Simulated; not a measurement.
## Band gap of Ga2S3 (alpha (ferroelectric) quintuple layer) from density functionals to GW

What gap does each level of theory give for Ga2S3 (alpha (ferroelectric) quintuple layer), and in what time?

Calculated with an electronic-structure code; density functionals, hybrids and G0W0, plane waves, PAW.

Most raw output is cut from this account.

In doubt: masses and optical values from hybrid runs of this build are listed as unsure, which bears on the screening that GW takes from such a start.

**1. Starting point**

The cell holds 5 atoms: 3 S and 2 Ga. Its edges and angles: a = 3.646 Å, b = 3.646 Å, c = 35.100 Å, α = 90.0°, β = 90.0°, γ = 120.0°. Vacuum lies along c.

As a file:

```cif
data_structure
_symmetry_space_group_name_H-M 'P 1'
_symmetry_Int_Tables_number 1
_cell_length_a 3.6458
_cell_length_b 3.6458
_cell_length_c 35.1000
_cell_angle_alpha 90.000
_cell_angle_beta 90.000
_cell_angle_gamma 120.000
_cell_volume 404.04
loop_
_atom_site_label
_atom_site_type_symbol
_atom_site_fract_x
_atom_site_fract_y
_atom_site_fract_z
_atom_site_occupancy
S1 S 0.00000 0.00000 0.58478 1
Ga2 Ga 0.33333 0.66667 0.55482 1
S3 S 0.33333 0.66667 0.49167 1
Ga4 Ga 0.66667 0.33333 0.44761 1
S5 S 0.00000 0.00000 0.41522 1
```

The structure was relaxed with PBE. The runs that relaxed it are not among those shown. The Coulomb interaction is cut off across the vacuum.

The logs state that the PAW files were generated under PBE.

**2. PBE on the 6×6×1 mesh**

Levels along a band path and on the mesh show where this functional puts the band edges.

This step: DFT, PBE, plane waves, PAW; PAW set soft_1.

File input.yaml:

```yaml
crystal:
  lattice:
    - [3.6458057, 0.0, 0.0]
    - [-1.82290285, 3.1573603534, 0.0]
    - [0.0, 0.0, 35.1]
  atoms:
    - { symbol: S, position: [0.0, 0.0, 0.5847783428] }
    - { symbol: Ga, position: [0.3333333333, 0.6666666667, 0.5548184617] }
    - { symbol: S, position: [0.3333333333, 0.6666666667, 0.4916661319] }
    - { symbol: Ga, position: [0.6666666667, 0.3333333333, 0.4476090537] }
    - { symbol: S, position: [0.0, 0.0, 0.4152216572] }
  periodic: [true, true, false]
kpoints:
  mp_grid: { grid: [6, 6, 1] }
  band_path:
    path:
      - [0, 0, 0]
      - [0.5, 0, 0]
      - [0.3333333333333, 0.3333333333333, 0]
      - [0, 0, 0]
    npoints: 10
hamiltonian:
  xc: pbe
  pseudopotentials: { kind: paw, paw: { folder: soft_1 } }
scf:
  occupations: { method: fermi_dirac, width: 0.02 }
  n_extra_bands: 5
output:
  eigenvalues: true
  write_density: true
  write_potential: true
  elf: true
  volumetric_format: npy
```

Launch:

```console
dft run input.yaml --threads 4 --pin off --max-ram 17510MiB --backend cpu --events-out ev --progress --plain --runs-dir out
```

Run time: 7 s. Hardware: 4 threads of Arm Neoverse V2, shared host; peak memory 0.63 GiB; 26 s of CPU time.

This step gave:

| Item | Value |
| --- | --- |
| filled bands | 22 |
| gap | 1.646 eV |
| valence top at | k = (0.150, 0.000, 0.000) |
| conduction bottom at | Γ |
| least direct gap | 1.843 eV |
| cell height | 35.1 Å |
| thickness between outer atoms | 5.951 Å |
| ionisation potential (top face) | 5.426 eV |
| electron affinity (top face) | 3.780 eV |

Over mesh and path the gap is 1.646 eV, from k = (0.150, 0.000, 0.000) to k = Γ. The least direct gap found is 1.843 eV, at k = Γ. The program's warnings for this run: xc potential rough in thin density.

**3. PBE+SOC on the 9×9×1 mesh**

This run has two-component orbitals with spin-orbit coupling.

This step: DFT, PBE with spin-orbit coupling, plane waves, PAW; PAW set soft_1.

input.yaml: that of step 2 with these lines changed.

```diff
@@ -13,3 +13,3 @@
 kpoints:
-  mp_grid: { grid: [6, 6, 1] }
+  mp_grid: { grid: [9, 9, 1] }
   band_path:
@@ -23,11 +23,10 @@
   xc: pbe
-  pseudopotentials: { kind: paw, paw: { folder: soft_1 } }
+  pseudopotentials: { kind: paw_fr, paw: { folder: soft_1 } }
 scf:
-  occupations: { method: fermi_dirac, width: 0.02 }
-  n_extra_bands: 5
+  occupations: { method: fixed }
+  n_extra_bands: 10
+magnetization:
+  noncollinear: true
+  spin_orbit: true
 output:
   eigenvalues: true
-  write_density: true
-  write_potential: true
-  elf: true
-  volumetric_format: npy
```

The job ended after 62 s (4 threads; peak memory 1.9 GiB; 4 min of CPU time).

This step gave:

* filled bands: 44
* gap: 1.646 eV
* valence top at: k = (0.150, 0.000, 0.000)
* conduction bottom at: Γ
* least direct gap: 1.815 eV
* cell height: 35.1 Å
* thickness between outer atoms: 5.951 Å
* ionisation potential (top face): 5.428 eV
* electron affinity (top face): 3.782 eV

Over mesh and path the gap is 1.646 eV, from k = (0.150, 0.000, 0.000) to k = Γ. The least direct gap found is 1.815 eV, at k = Γ. On the 9×9×1 mesh alone the same run gives 1.664 eV, so that mesh misses an edge of PBE+SOC: 1.664 − 1.646 = +0.018 eV. PBE+SOC against PBE: 1.646 − 1.646 = +0.000 eV. The runs also differ in mesh (6×6×1 and 9×9×1), so how much of this comes from spin-orbit coupling alone is not known.

**4. r2SCAN on the 9×9×1 mesh**

r2SCAN is a meta-GGA: it depends on the kinetic-energy density as well as on the density and its gradient.

This step: DFT, r2SCAN, plane waves, PAW; PAW set soft_1.

input.yaml, the sections that differ from step 3:

```yaml
kpoints:
  mp_grid: { grid: [9, 9, 1] }
  band_path:
    path:
      - [0.0, 0.0, 0.0]
      - [0.5, 0.0, 0.0]
      - [0.3333333333, 0.3333333333, 0.0]
      - [0.15, 0.0, 0.0]
    npoints: 1
hamiltonian:
  xc: r2scan
  pseudopotentials: { kind: paw, paw: { folder: soft_1 } }
scf:
  occupations: { method: fixed }
  n_extra_bands: 5
# crystal, output: as in step 3
# magnetization: removed
```

Elapsed: 12 s, on 4 threads; peak memory 1.2 GiB.

This step gave:

```
gap                             : 2.108 eV
valence top at                  : k = (0.150, 0.000, 0.000)
conduction bottom at            : Γ
least direct gap                : 2.323 eV
ionisation potential (top face) : 5.652 eV
electron affinity (top face)    : 3.545 eV
```

Over mesh and listed points the gap is 2.108 eV, from k = (0.150, 0.000, 0.000) to k = Γ. The least direct gap found is 2.323 eV, at k = Γ. On the 9×9×1 mesh alone the same run gives 2.127 eV, so that mesh misses an edge of r2SCAN: 2.127 − 2.108 = +0.019 eV. r2SCAN against PBE: 2.108 − 1.646 = +0.462 eV. The runs also differ in mesh (6×6×1 and 9×9×1) and plane-wave cutoff (420 eV and 500 eV), so how much of this comes from the functional alone is not known.

**5. HSE06 on the 6×6×1 mesh**

HSE06 mixes in a quarter of exact exchange at short range.

This step: DFT, HSE06, plane waves, PAW; PAW set soft_1.

input.yaml: that of step 4 with these lines changed.

```diff
@@ -13,3 +13,3 @@
 kpoints:
-  mp_grid: { grid: [9, 9, 1] }
+  mp_grid: { grid: [6, 6, 1] }
   band_path:
@@ -22,3 +22,3 @@
 hamiltonian:
-  xc: r2scan
+  xc: hse06
   pseudopotentials: { kind: paw, paw: { folder: soft_1 } }
@@ -27,2 +27,3 @@
   n_extra_bands: 5
+  convergence: { dr2_threshold: 1.0e-10 }
 output:
```

Run time: 1.8 min. Hardware: 4 threads; peak memory 5.6 GiB.

This step gave:

* gap: 2.599 eV
* valence top at: k = (0.150, 0.000, 0.000)
* conduction bottom at: Γ
* least direct gap: 2.823 eV
* ionisation potential (top face): 5.957 eV
* electron affinity (top face): 3.358 eV
* exact-exchange fraction: 0.25

Over mesh and listed points the gap is 2.599 eV, from k = (0.150, 0.000, 0.000) to k = Γ. The least direct gap found is 2.823 eV, at k = Γ. HSE06 against PBE: 2.599 − 1.646 = +0.953 eV, with the same mesh, files and cutoff, and both edges at the same k points. The program's warnings for this run: metallic iterate.

**6. PBE0 on the 6×6×1 mesh**

PBE0 mixes in a quarter of exact exchange at all distances.

This step: DFT, PBE0, plane waves, PAW; PAW set soft_1.

input.yaml: that of step 5 with these lines changed.

```diff
@@ -22,3 +22,3 @@
 hamiltonian:
-  xc: hse06
+  xc: pbe0
   pseudopotentials: { kind: paw, paw: { folder: soft_1 } }
@@ -27,4 +27,7 @@
   n_extra_bands: 5
-  convergence: { dr2_threshold: 1.0e-10 }
 output:
   eigenvalues: true
+  write_density: true
+  write_potential: true
+  elf: true
+  volumetric_format: npy
```

Elapsed: 1.7 min, on 4 threads; peak memory 5.6 GiB.

Numbers from this step:

```yaml
gap: 3.278 eV
valence_top_at: k = (0.150, 0.000, 0.000)
conduction_bottom_at: Γ
least_direct_gap: 3.500 eV
ionisation_potential_top_face: 6.311 eV
electron_affinity_top_face: 3.033 eV
exact_exchange_fraction: 0.25
```

Over mesh and listed points the gap is 3.278 eV, from k = (0.150, 0.000, 0.000) to k = Γ. The least direct gap found is 3.500 eV, at k = Γ. PBE0 against HSE06: 3.278 − 2.599 = +0.679 eV, with the same mesh, files and cutoff, and both edges at the same k points. The program's warnings for this run: metallic iterate; xc potential rough in thin density.

**7. G0W0@PBE, 6×6×1 mesh, 480 empty bands, screening to 65 eV, PAW set soft_1 files**

G0W0 replaces the xc potential by a self-energy built once from the orbitals of the start. Levels are corrected in the window of bands that the input names, at points of the mesh.

This step: G0W0 on PBE, plane waves, PAW; PAW set soft_1.

File input.yaml:

```yaml
crystal:
  lattice:
    - [3.6458057, 0.0, 0.0]
    - [-1.82290285, 3.1573603534, 0.0]
    - [0.0, 0.0, 35.1]
  atoms:
    - { symbol: S, position: [0.0, 0.0, 0.5847783428] }
    - { symbol: Ga, position: [0.3333333333, 0.6666666667, 0.5548184617] }
    - { symbol: S, position: [0.3333333333, 0.6666666667, 0.4916661319] }
    - { symbol: Ga, position: [0.6666666667, 0.3333333333, 0.4476090537] }
    - { symbol: S, position: [0.0, 0.0, 0.4152216572] }
  periodic: [true, true, false]
kpoints:
  mp_grid: { grid: [6, 6, 1] }
hamiltonian:
  xc: pbe
  pseudopotentials: { kind: paw, paw: { folder: soft_1 } }
scf:
  occupations: { method: fixed }
  convergence: { dr2_threshold: 1.0e-10 }
gw:
  n_empty_bands: 480
  ecut_chi: 65.0
  qp_bands: [v2, c2]
  qp_kpoints: band_edges
  screening: { model: contour_deformation }
```

Run time: 5.7 min. Hardware: 4 threads; peak memory 5.1 GiB.

Numbers from this step:

```yaml
bands_summed: 502
plane_waves_in_the_screening_matrix: 521
g0w0_gap_over_the_corrected_points: 3.015 eV
k_of_the_valence_top: 0, 0.1667, 0
k_of_the_conduction_bottom: 0, 0, 0
starting_gap_on_the_mesh: 1.646 eV
z_at_the_valence_top: 0.7435
z_at_the_conduction_bottom: 0.7791
least_direct_g0w0_gap_over_the_corrected_points: 3.237 eV
```

Over 6 of 7 irreducible mesh points the G0W0 gap is 3.015 eV, from k = (0.000, 0.167, 0.000) to k = Γ. The PBE gap of this run on the mesh is 1.646 eV. The two states that bound the G0W0 gap lie that far apart at the start, so the correction of the gap is 3.015 − 1.646 = +1.369 eV.

**8. G0W0@HSE06, 6×6×1 mesh, 223 empty bands, screening to 39 eV, PAW set soft_1 files**

This step: G0W0 on HSE06, plane waves, PAW; PAW set soft_1.

input.yaml: that of step 7 with these lines changed.

```diff
@@ -15,3 +15,3 @@
 hamiltonian:
-  xc: pbe
+  xc: hse06
   pseudopotentials: { kind: paw, paw: { folder: soft_1 } }
@@ -19,6 +19,5 @@
   occupations: { method: fixed }
-  convergence: { dr2_threshold: 1.0e-10 }
 gw:
-  n_empty_bands: 480
-  ecut_chi: 65.0
+  n_empty_bands: 223
+  ecut_chi: 39.0
   qp_bands: [v2, c2]
```

The job ended after 5.5 min (4 threads; peak memory 5.6 GiB; 21 min of CPU time).

Numbers from this step:

* bands summed: 245
* plane waves in the screening matrix: 197
* G0W0 gap over the corrected points: 3.468 eV
* k of the valence top: 0, 0.1667, 0
* k of the conduction bottom: 0, 0, 0
* starting gap on the mesh: 2.600 eV
* Z at the valence top: 0.7873
* Z at the conduction bottom: 0.8180
* least direct G0W0 gap over the corrected points: 3.715 eV

Over 6 of 7 irreducible mesh points the G0W0 gap is 3.468 eV, from k = (0.000, 0.167, 0.000) to k = Γ. The HSE06 gap of this run on the mesh is 2.600 eV. The two states that bound the G0W0 gap lie that far apart at the start, so the correction of the gap is 3.468 − 2.600 = +0.868 eV. G0W0@HSE06 against G0W0@PBE with 245 bands (a further run, in the table below): 3.468 − 2.977 = +0.491 eV, with the same mesh, files and cutoffs, and both edges at the same k points. The program's warnings for this run: metallic iterate.

**9. Gap and time by level**

Each gap is the least one over the points named; times are wall times on shared hosts, not benchmarks. A G0W0 time includes the run's own self-consistent start. Runs with listed points see these and the mesh alone, so an edge that moves elsewhere is missed. Rows marked * are further runs, not shown as steps, whose inputs differ from the G0W0 step on the same start in the columns given; solver thresholds can differ too.

```csv
level,mesh,"files, cutoff","bands summed, screening",points,gap (eV),valence top,conduction bottom,least direct gap (eV),time
PBE,6×6×1,"soft_1 PAW, 420 eV",-,mesh and path,1.646,"(0.150, 0.000, 0.000)",Γ,1.843,7 s
PBE+SOC,9×9×1,"soft_1 PAW, 420 eV",-,mesh and path,1.646,"(0.150, 0.000, 0.000)",Γ,1.815,62 s
r2SCAN,9×9×1,"soft_1 PAW, 500 eV",-,mesh and listed points,2.108,"(0.150, 0.000, 0.000)",Γ,2.323,12 s
HSE06,6×6×1,"soft_1 PAW, 420 eV",-,mesh and listed points,2.599,"(0.150, 0.000, 0.000)",Γ,2.823,1.8 min
PBE0,6×6×1,"soft_1 PAW, 420 eV",-,mesh and listed points,3.278,"(0.150, 0.000, 0.000)",Γ,3.500,1.7 min
G0W0@PBE*,6×6×1,"soft_1 PAW, 420 eV","101, 19.5 eV",6 of 7 irreducible mesh points,3.043,"(0.000, 0.167, 0.000)",Γ,3.275,27 s
G0W0@PBE*,6×6×1,"soft_1 PAW, 420 eV","245, 39 eV",6 of 7 irreducible mesh points,2.977,"(0.000, 0.167, 0.000)",Γ,3.207,79 s
G0W0@PBE,6×6×1,"soft_1 PAW, 420 eV","502, 65 eV",6 of 7 irreducible mesh points,3.015,"(0.000, 0.167, 0.000)",Γ,3.237,5.7 min
G0W0@PBE*,6×6×1,"soft_1 PAW, 420 eV","905, 97.5 eV",6 of 7 irreducible mesh points,3.030,"(0.000, 0.167, 0.000)",Γ,3.242,21 min
G0W0@PBE*,9×9×1,"soft_1 PAW, 420 eV","245, 39 eV",all 12 irreducible mesh points,3.025,"(0.000, 0.111, 0.000)",Γ,3.240,4.2 min
G0W0@PBE*,3×3×1,"soft_1 PAW, 420 eV","245, 39 eV",all 3 irreducible mesh points,2.785,"(0.000, 0.333, 0.000)",Γ,2.860,23 s
G0W0@HSE06,6×6×1,"soft_1 PAW, 420 eV","245, 39 eV",6 of 7 irreducible mesh points,3.468,"(0.000, 0.167, 0.000)",Γ,3.715,5.5 min
```

**10. Summary of results**

```json
{
  "PBE, over mesh and path": "1.646 eV",
  "PBE+SOC, over mesh and path": "1.646 eV",
  "r2SCAN, over mesh and listed points": "2.108 eV",
  "HSE06, over mesh and listed points": "2.599 eV",
  "PBE0, over mesh and listed points": "3.278 eV",
  "G0W0@PBE (502 bands, 6×6×1), over 6 of 7 irreducible mesh points": "3.015 eV",
  "G0W0@HSE06, over 6 of 7 irreducible mesh points": "3.468 eV",
  "known limits": "finite bands, screening cutoff and k mesh; no spin-orbit coupling in G0W0; d shells not analysed; screening cutoff under 40 eV in some runs; crude mesh"
}
```

The rows run from 1.646 eV (PBE) to 3.468 eV (G0W0@HSE06). They differ in mesh, plane-wave cutoff, bands and screening cutoff of G0W0 and the points over which the gap was sought as well as in level, so only pairs that share these are like for like. HSE06 against PBE: 2.599 − 1.646 = +0.953 eV, with the same mesh, files and cutoff, and both edges at the same k points. PBE0 against HSE06: 3.278 − 2.599 = +0.679 eV, with the same mesh, files and cutoff, and both edges at the same k points. G0W0@HSE06 against G0W0@PBE with 245 bands: 3.468 − 2.977 = +0.491 eV, with the same mesh, files and cutoffs, and both edges at the same k points. G0W0@PBE (502 bands, 6×6×1) moves the gap of its own start on the mesh by 3.015 − 1.646 = +1.369 eV, between the same two levels. Over mesh and path, PBE puts the valence top at k = (0.150, 0.000, 0.000), which is no corrected point. The start's gap on the mesh of the G0W0 run, 1.646 eV, is no wider than the 1.646 eV found there, so it is not shown that this mesh misses an edge. Levels at other points were not corrected, so a lower G0W0 gap elsewhere in the zone is not ruled out. G0W0@HSE06 moves the gap of its own start on the mesh by 3.468 − 2.600 = +0.868 eV, between the same two levels. Over mesh and listed points, HSE06 puts the valence top at k = (0.150, 0.000, 0.000), which is no corrected point. The start's gap on the mesh of the G0W0 run, 2.600 eV, is no wider than the 2.599 eV found there, so it is not shown that this mesh misses an edge. Levels at other points were not corrected, so a lower G0W0 gap elsewhere in the zone is not ruled out. What spin-orbit coupling does to the G0W0 levels was not computed, so no sum with the G0W0 gap is formed. For G0W0@PBE: from 101 bands and 19.5 eV to 905 bands and 97.5 eV the gap moves by 3.030 − 3.043 = −0.013 eV (rung by rung 3.043, 2.977, 3.015, 3.030 eV); bands and screening cutoff rise together, so their parts are not told apart. A line in one over the bands through the two highest rungs gives 3.030 + (3.030 − 3.015) × 502 / (905 − 502) = 3.049 eV, and through the pair below 3.015 + (3.015 − 2.977) × 245 / (502 − 245) = 3.051 eV. The two agree within 0.03 eV and the same two states bound the gap in each rung, so 3.049 eV is taken as an estimate of the limit on this mesh. The other G0W0 rows are shown at one basis each (245 bands), so their distance from the limit is not known here. With the 9×9×1 mesh in place of the 6×6×1 mesh and all else as in the G0W0@PBE row with 245 bands, the gap differs by 3.025 − 2.977 = +0.048 eV, and that of the start by 1.665 − 1.646 = +0.019 eV; an edge lies at another k point, so this need not be the shift of one pair of states. With the 3×3×1 mesh in place of the 6×6×1 mesh and all else as in the G0W0@PBE row with 245 bands, the gap differs by 2.785 − 2.977 = −0.192 eV, and that of the start by 1.780 − 1.646 = +0.134 eV; an edge lies at another k point, so this need not be the shift of one pair of states. For G0W0@HSE06: the program's warnings for this run: metallic iterate. The G0W0 runs are scalar-relativistic. One-shot GW is known to converge slowly in bands for compounds with shallow d shells. The cell holds Ga; the filling of the d shell and its place against the gap were not analysed here. G0W0 is shown with one set of atomic data (soft_1 PAW), so the error from the files is not known here. A screening cutoff under 40 eV is crude: G0W0@HSE06 with 245 bands at 39 eV, G0W0@PBE with 101 bands at 19.5 eV and G0W0@PBE with 245 bands at 39 eV. The 3×3×1 mesh is crude for this cell: the images of its supercell lie only 11 Å apart.

[Paths, hosts, dates, memory and timing lines, banners, echoed tables and standing remarks are left out of the program output.]

[Logs are printed without paths, hosts, clocks, repeated set-up lines and the standing remarks that a program may print on its own settings, such as how far it seeks lower states.]

[Runs of the session that timed out or met a known fault of the program may be left out.]

[Cells called generated may have been cut or substituted from an entry of the Crystallography Open Database or the Materials Project.]

[Hosts, paths, dates, database ids (printed as entryN), source tags and the programs' standing remarks are cut or masked in the printed files.]
